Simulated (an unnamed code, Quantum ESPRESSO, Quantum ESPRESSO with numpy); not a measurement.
# NaBeBr3 (invented, perovskite type): band edges in two programs, part 3 of 5

Aim: do two plane-wave programs agree on the gap, masses and deformation potentials of NaBeBr3 (invented, perovskite type)?

Quantum ESPRESSO 7.5 and the unnamed code; DFT PBE, scalar-relativistic, plane waves, GBRV ultrasoft pseudopotentials (the session's first sound run).

So far, gap on the ground-state mesh (eV): step 2 (ground state, Quantum ESPRESSO) 0.978.

**4. Effective masses, Quantum ESPRESSO**

The curvature is taken from levels at small steps around each extremum, in 13 directions and at two step lengths.

File bands.in:

```
&control
  verbosity = 'high'
   calculation = 'bands'
   prefix = 'x'
   outdir = './tmp'
   pseudo_dir = './pseudo'
/
&system
  nbnd = 28
   ibrav = 0
   nat = 5
   ntyp = 3
   ecutwfc = 45.0
   ecutrho = 270.0
   occupations = 'fixed'
/
&electrons
  diago_full_acc = .true.
  diago_thr_init = 1.0d-9
   conv_thr = 1.0d-12
   mixing_beta = 0.7
   electron_maxstep = 100
/
ATOMIC_SPECIES
 Na     22.9898  Na.upf
 Be      9.0122  Be.upf
 Br     79.9040  Br.upf
CELL_PARAMETERS angstrom
     4.955744342    0.000000000    0.000000000
     0.000000000    4.955744342    0.000000000
     0.000000000    0.000000000    4.955744342
ATOMIC_POSITIONS crystal
 Na     0.000000000   0.000000000   0.000000000
 Be     0.500000000   0.500000000   0.500000000
 Br     0.500000000   0.500000000   0.000000000
 Br     0.500000000   0.000000000   0.500000000
 Br     0.000000000   0.500000000   0.500000000
K_POINTS crystal
 106
   0.000000000  0.000000000  0.000000000 1
   0.006309850  0.000000000  0.000000000 1
   0.000000000  0.006309850  0.000000000 1
   0.000000000  0.000000000  0.006309850 1
   0.004461737  0.004461737  0.000000000 1
   0.004461737 -0.004461737  0.000000000 1
   0.004461737  0.000000000  0.004461737 1
   0.004461737  0.000000000 -0.004461737 1
      [... 98 more points cut here ...]
```

Launch:

```sh
$ OMP_NUM_THREADS=1 mpirun -n 4 pw.x -nk 4 -in bands.in > bands.out
```

The log of the run:

```text
[banner, memory and clock lines left out]
Program PWSCF v.7.5

     Atomic positions and unit cell read from directory:
     ./tmp/x.save/

     Message from routine setup:
     using ibrav=0 with symmetry is DISCOURAGED, use correct ibrav instead

     G-vector sticks info

     bravais-lattice index     =            0
     lattice parameter (alat)  =       9.3650  a.u.
     unit-cell volume          =     821.3406 (a.u.)^3
     number of atoms/cell      =            5
     number of atomic types    =            3
     number of electrons       =        34.00
     number of Kohn-Sham states=           28
     kinetic-energy cutoff     =      45.0000  Ry
     charge density cutoff     =     270.0000  Ry
     Exchange-correlation=  SLA  PW   PBX  PBC
                           (   1   4   3   4   0   0   0)

     celldm(1)=   9.365000  celldm(2)=   0.000000  celldm(3)=   0.000000
     celldm(4)=   0.000000  celldm(5)=   0.000000  celldm(6)=   0.000000

     crystal axes: (cart. coord. in units of alat)
               a(1) = (   1.000000   0.000000   0.000000 )
               a(2) = (   0.000000   1.000000   0.000000 )
               a(3) = (   0.000000   0.000000   1.000000 )

     reciprocal axes: (cart. coord. in units 2 pi/alat)
               b(1) = (  1.000000  0.000000  0.000000 )
               b(2) = (  0.000000  1.000000  0.000000 )
               b(3) = (  0.000000  0.000000  1.000000 )

     PseudoPot. # 1 for Na read from file:
     ./pseudo/Na.upf
     Pseudo is Ultrasoft, Zval =  9.0
     Using radial grid of  819 points,  5 beta functions with:
                l(1) =   0
                l(2) =   0
                l(3) =   1
                l(4) =   1
                l(5) =   2
     Q(r) pseudized with  8 coefficients,  rinner =    1.250   1.250   1.250
                                                       1.250   1.250

     PseudoPot. # 2 for Be read from file:
     ./pseudo/Be.upf
     Pseudo is Ultrasoft, Zval =  4.0
     Using radial grid of  769 points,  6 beta functions with:
                l(1) =   0
                l(2) =   0
                l(3) =   0
                l(4) =   1
                l(5) =   1
                l(6) =   2
     Q(r) pseudized with 10 coefficients,  rinner =    1.000   1.000   1.000
                                                       1.000   1.000

     PseudoPot. # 3 for Br read from file:
     ./pseudo/Br.upf
     Pseudo is Ultrasoft + core correction, Zval =  7.0
     Using radial grid of  879 points,  6 beta functions with:
                l(1) =   0
                l(2) =   0
                l(3) =   1
                l(4) =   1
                l(5) =   2
                l(6) =   2
     Q(r) pseudized with  8 coefficients,  rinner =    1.100   1.100   1.100
                                                       1.100   1.100

     atomic species   valence    mass     pseudopotential
     Na                9.00    22.98980     Na( 1.00)
     Be                4.00     9.01220     Be( 1.00)
     Br                7.00    79.90400     Br( 1.00)

     48 Sym. Ops., with inversion, found

   Cartesian axes

     site n.     atom                  positions (alat units)
         1        Na     tau(   1) = (   0.0000000   0.0000000   0.0000000  )
         2        Be     tau(   2) = (   0.5000000   0.5000000   0.5000000  )
         3        Br     tau(   3) = (   0.5000000   0.5000000   0.0000000  )
         4        Br     tau(   4) = (   0.5000000   0.0000000   0.5000000  )
         5        Br     tau(   5) = (   0.0000000   0.5000000   0.5000000  )

   Crystallographic axes

     site n.     atom                  positions (cryst. coord.)
         1        Na     tau(   1) = (  0.0000000  0.0000000  0.0000000  )
         2        Be     tau(   2) = (  0.5000000  0.5000000  0.5000000  )
         3        Br     tau(   3) = (  0.5000000  0.5000000  0.0000000  )
         4        Br     tau(   4) = (  0.5000000  0.0000000  0.5000000  )
         5        Br     tau(   5) = (  0.0000000  0.5000000  0.5000000  )

     number of k points=   106
                       cart. coord. in units 2pi/alat
        k(    1) = (   0.0000000   0.0000000   0.0000000), wk =   0.0188679
        k(    2) = (   0.0063098   0.0000000   0.0000000), wk =   0.0188679
        k(    3) = (   0.0000000   0.0063098   0.0000000), wk =   0.0188679
        k(    4) = (   0.0000000   0.0000000   0.0063098), wk =   0.0188679
        k(    5) = (   0.0044617   0.0044617   0.0000000), wk =   0.0188679
        k(    6) = (   0.0044617  -0.0044617   0.0000000), wk =   0.0188679
        [...]

                       cryst. coord.
        k(    1) = (   0.0000000   0.0000000   0.0000000), wk =   0.0188679
        k(    2) = (   0.0063098   0.0000000   0.0000000), wk =   0.0188679
        k(    3) = (   0.0000000   0.0063098   0.0000000), wk =   0.0188679
        k(    4) = (   0.0000000   0.0000000   0.0063098), wk =   0.0188679
        k(    5) = (   0.0044617   0.0044617   0.0000000), wk =   0.0188679
        k(    6) = (   0.0044617  -0.0044617   0.0000000), wk =   0.0188679
        [...]

     Dense  grid:    61445 G-vectors     FFT dimensions: (  50,  50,  50)

     Smooth grid:    33371 G-vectors     FFT dimensions: (  40,  40,  40)

     The potential is recalculated from file :
     ./tmp/x.save/charge-density

     Starting wfcs are   22 randomized atomic wfcs +    6 random wfcs

     Band Structure Calculation
     Davidson diagonalization with overlap

     Computing kpt #:     1  of    27 on this pool

     Computing kpt #:     2  of    27 on this pool

     Computing kpt #:     3  of    27 on this pool

     Computing kpt #:     4  of    27 on this pool

     Computing kpt #:     5  of    27 on this pool

     Computing kpt #:     6  of    27 on this pool

     Computing kpt #:     7  of    27 on this pool

     Computing kpt #:     8  of    27 on this pool

     Computing kpt #:     9  of    27 on this pool

     Computing kpt #:    10  of    27 on this pool

     Computing kpt #:    11  of    27 on this pool

     Computing kpt #:    12  of    27 on this pool

     Computing kpt #:    13  of    27 on this pool

     Computing kpt #:    14  of    27 on this pool

     Computing kpt #:    15  of    27 on this pool

     Computing kpt #:    16  of    27 on this pool

[...]
Computing kpt #:    20  of    27 on this pool

     Computing kpt #:    21  of    27 on this pool

     Computing kpt #:    22  of    27 on this pool

     Computing kpt #:    23  of    27 on this pool

     Computing kpt #:    24  of    27 on this pool

     Computing kpt #:    25  of    27 on this pool

     Computing kpt #:    26  of    27 on this pool

     Computing kpt #:    27  of    27 on this pool

     ethr =  1.00E-09,  avg # of iterations = 52.3

     End of band structure calculation

          k = 0.0000 0.0000 0.0000 (  4139 PWs)   bands (ev):

   -98.5711 -48.2308 -20.1342 -20.1342 -20.1342 -11.4809 -10.1706 -10.1706
    -1.1144  -1.1144  -1.1144   2.1474   2.1474   2.1474   2.5048   2.5048
     2.5048   4.2367   6.5464  10.1168  10.1168  10.3945  10.3945  10.3945
    13.0282  13.0282  13.0282  13.8300

          k = 0.0063 0.0000 0.0000 (  4148 PWs)   bands (ev):

   -98.5711 -48.2308 -20.1342 -20.1342 -20.1342 -11.4808 -10.1707 -10.1706
    -1.1143  -1.1143  -1.1142   2.1473   2.1473   2.1473   2.5039   2.5047
     2.5047   4.2375   6.5471  10.1169  10.1175  10.3947  10.3950  10.3950
    13.0262  13.0284  13.0284  13.8289

          k = 0.0000 0.0063 0.0000 (  4148 PWs)   bands (ev):

   -98.5711 -48.2308 -20.1342 -20.1342 -20.1342 -11.4808 -10.1707 -10.1706
    -1.1143  -1.1143  -1.1142   2.1473   2.1473   2.1473   2.5039   2.5047
     2.5047   4.2375   6.5471  10.1169  10.1175  10.3947  10.3950  10.3950
    13.0262  13.0284  13.0284  13.8293

          k = 0.0000 0.0000 0.0063 (  4148 PWs)   bands (ev):

   -98.5711 -48.2308 -20.1342 -20.1342 -20.1342 -11.4808 -10.1707 -10.1706
    -1.1143  -1.1143  -1.1142   2.1473   2.1473   2.1473   2.5039   2.5047
     2.5047   4.2375   6.5471  10.1169  10.1175  10.3947  10.3950  10.3950
    13.0262  13.0284  13.0284  13.8289

     [... levels at further points cut ...]
          k =-0.4636-0.5364-0.5364 (  4236 PWs)   bands (ev):

   -98.5711 -48.2308 -20.1347 -20.1347 -20.1347 -10.6301 -10.6114 -10.6114
    -3.0978   0.0003   0.0103   0.0103   2.2093   2.2093   3.2244   3.2244
     3.2415   6.9693   7.1355   7.2580   7.2580  11.6275  12.2457  12.4458
    12.4458  13.0765  13.0765  13.3187

     XML data file, pseudopotentials, collected wavefunctions
```

This step gave:

| Quantity | Value |
| --- | --- |
| gap | 0.9775 eV |
| least direct gap at the extrema | 1.732 eV |

Principal masses from central differences at 0.008 and 0.03 1/Å; none where several bands meet, where no mass tensor could be fitted or where the gap at the point is too small for a parabola; 0.04 and 0.08 1/Å away from Γ, extrapolated to zero step, since the plane-wave count jumps with k. Band extrema:

| band | point | k1 | k2 | k3 | valleys in the zone | degeneracy | E - E_VBM (eV) | direct gap there (eV) | m1 (m_e) | m2 (m_e) | m3 (m_e) | DOS mass of one valley (m_e) | conductivity mass (m_e) | non-parabolicity (1/eV) |
| --- | --- | --- | --- | --- | --- | --- | --- | --- | --- | --- | --- | --- | --- | --- |
| conduction | Γ | 0 | 0 | 0 | 1 | 1 | 0.9775 | 1.732 | 0.291 | 0.291 | 0.291 | 0.291 | 0.291 | - |
| valence | R | 0.5 | 0.5 | 0.5 | 1 | 3 | 0 | 3.666 | - | - | - | - | - | - |

Cartesian directions of the cell. Directional masses, by row:

| band | point | branch from the edge | offset from the edge (eV) | m along 100 (m_e) | m along 010 (m_e) | m along 001 (m_e) | m along 110 (m_e) | m along 101 (m_e) | m along 011 (m_e) | m along 111 (m_e) |
| --- | --- | --- | --- | --- | --- | --- | --- | --- | --- | --- |
| conduction | Γ | 1 | 0 | 0.291 | 0.291 | 0.291 | 0.291 | 0.291 | 0.291 | 0.291 |
| valence | R | 1 | 0 | 29 | 29 | 29 | 1.79 | 1.79 | 1.79 | 1.37 |
| valence | R | 2 | 0 | 0.536 | 0.536 | 0.536 | 0.744 | 0.744 | 0.744 | 0.659 |
| valence | R | 3 | 0 | 0.536 | 0.536 | 0.536 | 0.536 | 0.536 | 0.536 | 0.659 |

The refined gap is 0.978 eV, within a few meV of the value on the ground-state mesh. The valence top is threefold here, which spin–orbit coupling would split.

**5. Transport from the interpolated bands, Quantum ESPRESSO**

Boltzmann transport with one relaxation time: doping only moves the chemical potential, and τ drops out of the Seebeck and Hall coefficients.

This step: DFT PBE, scalar-relativistic, plane waves, GBRV ultrasoft pseudopotentials (Quantum ESPRESSO with numpy post-processing).

Numbers from this step:

```yaml
hole_density_of_states_mass_at_300_k: 5.11 m_e, all valleys
electron_density_of_states_mass_at_300_k: 0.294 m_e, all valleys; rough where light
gap_used: 0.9775 eV
```

Mean of the diagonal. Table of Seebeck coefficient by n-type doping:

| n-type doping (cm^-3) | 300 K (μV/K) | 600 K (μV/K) | 900 K (μV/K) |
| --- | --- | --- | --- |
| 1.0e17 | -532 | -623 | -330 |
| 1.0e18 | -335 | -429 | -448 |
| 3.0e18 | -244 | -336 | -389 |
| 1.0e19 | -154 | -238 | -292 |
| 3.0e19 | -89.6 | -157 | -206 |
| 1.0e20 | -45.3 | -88.3 | -126 |
| 3.0e20 | -25.9 | -51.3 | -75.9 |
| 1.0e21 | -14.6 | -27 | - |

Mean of the diagonal. Seebeck coefficient against p-type doping:

| p-type doping (cm^-3) | 300 K (μV/K) | 600 K (μV/K) | 900 K (μV/K) |
| --- | --- | --- | --- |
| 1.0e17 | 883 | 911 | -196 |
| 1.0e18 | 684 | 752 | 448 |
| 3.0e18 | 590 | 657 | 643 |
| 1.0e19 | 486 | 554 | 589 |
| 3.0e19 | 391 | 459 | 499 |
| 1.0e20 | 288 | 356 | 396 |
| 3.0e20 | 196 | 262 | 302 |
| 1.0e21 | 102 | 163 | 201 |

The hot, lightly doped rows show conduction by both carriers. Its onset is set by the gap, which a semilocal level does not get right.

Settings: bands on 10×10×10 points, 416 star functions (5 a point), sums on 70×70×70; no shift of the gap.

**6. Deformation potentials, Quantum ESPRESSO**

Levels of different cells share no zero. Differences between bands need none; single edges are taken against the potential at the nuclei and a deep semicore band.

This step gave:

- bulk modulus: 34.8 GPa
- conduction volume potential: 1.291 eV, from the deepest semicore band
- valence volume potential: 2.297 eV, from the deepest semicore band
- C11: 42.9 GPa
- C12: 30.6 GPa
- C44: 25.1 GPa
- effective acoustic potentials: 1.29 eV, electrons, as the scattering model takes them: the volume part, with a shear part where a uniaxial potential or b and d were obtained; below cubic symmetry the r.m.s. over the strain directions that were run, each counted once
- volume deformation potential of the gap: -1.006 eV, dE_gap/dlnV
- pressure coefficient of the gap: 29 meV/GPa

Central differences at +-0.01; hydro per unit volume strain; trig: xy = yz = xz; mean over a degenerate set; potential at the nuclei: smooth potential under a Gaussian of 0.2 Å, mean over atoms; neither reference gives absolute potentials. Deformation, by row:

| strain | band | point | kx (Å⁻¹) | ky (Å⁻¹) | kz (Å⁻¹) | dE/d(strain), from the electrostatic potential at the nuclei (eV) | the same from the deepest semicore band (eV) | lowest branch less the mean (eV) | highest branch less the mean (eV) |
| --- | --- | --- | --- | --- | --- | --- | --- | --- | --- |
| hydro | conduction | Γ | 0 | 0 | 0 | -1.645 | 1.291 | - | - |
| hydro | valence | R | -0.634 | -0.634 | -0.634 | -0.639 | 2.297 | 0 | 0 |
| zz | conduction | Γ | 0 | 0 | 0 | -1.652 | 1.285 | - | - |
| zz | valence | R | -0.634 | -0.634 | -0.634 | -0.636 | 2.301 | -1.217 | 2.434 |
| trig | conduction | Γ | 0 | 0 | 0 | 0 | 0.002 | - | - |
| trig | valence | R | -0.634 | -0.634 | -0.634 | -0.003 | -0.001 | -1.145 | 0.573 |

One per cent more volume, by uniform scaling, moves the gap of 0.98 eV by -10 meV.

(Continued in part 4 of 5.)

[Launcher and loader lines and one remark on files are left out of these logs.]

[Logs are printed without paths, hosts, clocks, repeated set-up lines and the standing remarks that a program may print on its own settings, such as how far it seeks lower states.]

[Hosts, paths, dates, database ids (printed as entryN), source tags and the programs' standing remarks are cut or masked in the printed files.]
